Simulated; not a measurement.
# MgHF (built on the sites of a database entry of BaHI), mode at q = (-0.5, -0.5, 0) of 220.8i cm⁻¹, pattern of space group no. 18: energy from the parent against largest atomic shift, fitted and tested on a withheld row

System: MgHF (built on the sites of a database entry of BaHI), mode at q = (-0.5, -0.5, 0) of 220.8i cm⁻¹, pattern of space group no. 18, 4 Mg, 4 H and 4 F in the cell. Cell as run: a = 4.592, b = 4.592, c = 5.038 Å, angles 90.0, 90.0, 90.0°, 12 atoms. From the study “MgHF (built on the sites of a database entry of BaHI): following an unstable mode”.

Method: DFT PBEsol, scalar-relativistic, plane waves, PAW. Settings shared by all rows: cutoff 420 eV. Each path keeps the symmetry of its pattern, so a lower phase may lie along a pattern not tried. The starting cell was built on a prototype and not taken from a measurement, so the phase need not exist.

The table, with one value held back:

| largest atomic shift (Å) | energy from the parent (meV/atom) |
| --- | --- |
| 0 | 0.0 |
| 0.04 | -1.1 |
| 0.08 | -4.2 |
| 0.14 | -12.2 |
| 0.22 | -26.9 |
| 0.32 | ? |
| 0.45 | -38.4 |
| 0.6 | 72.7 |

What energy from the parent should the row at largest atomic shift = 0.32 Å hold? Fit a suitable law to the other rows.

**Law.** Measured from the parent, where it is zero, the energy is expanded in even powers of the amplitude, as for a mode whose two signs are alike. In symbols, E = c2 u² + c4 u⁴ + c6 u⁶, with energy from the parent in meV/atom.

**Fit.** Least squares on 6 rows gives c2 = -667.499, c4 = 2288.82 and c6 = 350.834.

| largest atomic shift (Å) | computed | fit | computed − fit |
| --- | --- | --- | --- |
| 0.04 | -1.1 | -1.06 | -0.04 |
| 0.08 | -4.2 | -4.18 | -0.02 |
| 0.14 | -12.2 | -12.20 | 0.00 |
| 0.22 | -26.9 | -26.91 | 0.01 |
| 0.45 | -38.4 | -38.40 | 0.00 |
| 0.6 | 72.7 | 72.70 | 0.00 |

The quadratic term is negative, so the parent is unstable along this mode; the fit's minimum lies at u = 0.376 Å, 47.6 meV/atom down.

**Prediction.** At largest atomic shift = 0.32 Å the law predicts -43.98 meV/atom. The computed value is -43.7 meV/atom, 0.28 above the prediction (0.6 % of it). The row lies between fitted rows, so this is an interpolation. The miss is 15 times the rms residual of the fit, 0.02.

Wall times in the study that this comes from, which may hold more runs than are used here (PBEsol, MgHF, cutoff 420 eV), all on 8 threads of AMD EPYC 9R45 (Zen 5), shared host:

| run | atoms | k-mesh | q-mesh | runs | wall time |
| --- | --- | --- | --- | --- | --- |
| SCF | 6 | 6×6×4 | – | 1 | 0.22 s |
| cell relaxation | 6 | 6×6×4 | – | 1 | 1.6 s |
| cell relaxation | 6 | 8×8×6 | – | 2 | 1.9 to 2 s each |
| DFPT phonons and Raman tensors | 6 | 8×8×6 | – | 1 | 33 s |
| DFPT phonons | 6 | 8×8×6 | 4×4×2 | 1 | 59 s |
| SCF | 12 | 6×6×6 | – | 24 | 0.52 to 1 s each |
| cell relaxation | 12 | 6×6×6 | – | 2 | 13 to 14 s each |

[Hosts, paths, dates, database ids (printed as entryN), source tags and the programs' standing remarks are cut or masked in the printed files.]
